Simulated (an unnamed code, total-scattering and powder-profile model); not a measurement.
# Local structure from G(r)

The sample is crystalline BaCrS3. Simulated PDF in the usual small-box form: Gaussian pair peaks weighted by bi bj/⟨b⟩² (atomic numbers for X-rays), the baseline −4πρ₀r, resolution damping and a Fourier cut at Qmax. Settings: X-ray weights (bi = Z), Uiso Ba 0.0064, Cr 0.0094, S 0.0106 Å², Qmax 20 Å⁻¹, Qdamp 0.045 Å⁻¹, Qbroad 0.017 Å⁻¹, δ₂ 1 Å², r up to 12.0 Å.

r in Å, G in Å⁻²: 0.90 -0.5, 1.00 -0.6, 1.10 -0.6, 1.20 -0.7, 1.30 -0.8, 1.40 -0.8, 1.50 -0.9, 1.60 -0.9, 1.70 -1.0, 1.80 -1.1, 1.90 -1.1, 2.00 -1.1, 2.10 -1.1, 2.20 -0.6, 2.30 0.2, 2.40 0.4, 2.50 -0.3, 2.60 -1.1, 2.70 -1.5, 2.80 -1.6, 2.90 -1.7, 3.00 -1.6, 3.10 -0.8, 3.20 1.7, 3.30 5.0, 3.40 5.4, 3.50 2.3, 3.60 -0.8, 3.70 -1.8, 3.80 -2.0, 3.90 -1.3, 4.00 1.0, 4.10 2.7, 4.20 1.6, 4.30 -0.8, 4.40 -2.1, 4.50 -2.0, 4.60 -0.1, 4.70 2.4, 4.80 2.5, 4.90 -0.1, 5.00 -2.1, 5.10 -1.8, 5.20 -0.8, 5.30 -0.1, 5.40 -0.5, 5.50 -1.5, 5.60 -0.8, 5.70 2.5, 5.80 5.0, 5.90 3.7, 6.00 0.0, 6.10 -2.6, 6.20 -3.4, 6.30 -3.4, 6.40 -3.5, 6.50 -2.2, 6.60 1.1, 6.70 3.7, 6.80 2.6, 6.90 -0.5, 7.00 -1.8, 7.10 -1.1, 7.20 -1.2, 7.30 -1.2, 7.40 0.8, 7.50 2.4, 7.60 1.5, 7.70 0.8, 7.80 2.5, 7.90 3.1, 8.00 1.0, 8.10 -0.5, 8.20 -0.3, 8.30 -0.7, 8.40 -2.1, 8.50 -2.6, 8.60 -2.0, 8.70 0.3, 8.80 3.9, 8.90 5.6, 9.00 2.7, 9.10 -1.9, 9.20 -4.2, 9.30 -4.1, 9.40 -3.2, 9.50 -2.3, 9.60 -1.9, 9.70 -2.1, 9.80 -1.5, 9.90 0.0, 10.00 1.4, 10.10 2.1, 10.20 2.0, 10.30 1.4, 10.40 1.5, 10.50 3.0, 10.60 4.3, 10.70 3.1, 10.80 0.1, 10.90 -1.7, 11.00 -1.5, 11.10 -1.1, 11.20 -2.0, 11.30 -3.6, 11.40 -4.0, 11.50 -1.6, 11.60 1.8, 11.70 2.0, 11.80 -0.7

Q: Which pairs make the first peaks, at what distances and how many?

| maximum (Å) | G (Å⁻²) | heaviest pairs near it |
| --- | --- | --- |
| 2.37 | 0.4 | Cr–S 2.376 Å, 6 per Cr on average |
| 3.36 | 5.8 | Ba–S 3.360 Å, 12 per Ba on average; S–S 3.360 Å, 8 per S on average |
| 4.11 | 2.7 | Ba–Cr 4.116 Å, 8 per Ba on average |

Weights bi bj/⟨b⟩² an atom pair: Ba–Ba 4.79, Ba–Cr 2.05, Ba–S 1.37, Cr–Cr 0.88, Cr–S 0.59, S–S 0.39.

Below the shortest distance G follows −4πρ₀r with ρ₀ = 0.0466 Å⁻³, a slope of -0.585 Å⁻³. The cut at Qmax adds ripples of period 2π/Qmax = 0.31 Å.

The structure:

Space group Pm-3m (no. 221), a = 4.7522 Å.

| site | atom | x | y | z |
| --- | --- | --- | --- | --- |
| 1a | Ba | 0 | 0 | 0 |
| 1b | Cr | 1/2 | 1/2 | 1/2 |
| 3c | S | 1/2 | 1/2 | 0 |

The structure is made up (other elements in a known structure type) and was relaxed with DFT (PBE) in that symmetry; it need not be stable.

Run time: 9.2 s on 4 threads of Arm Neoverse V1, shared host (unnamed code, cell relaxation, PBE, spin-polarised, BaCrS3, 5 atoms, k-mesh 6×6×6, cutoff 420 eV).

[A formula made up here can match a known compound.]
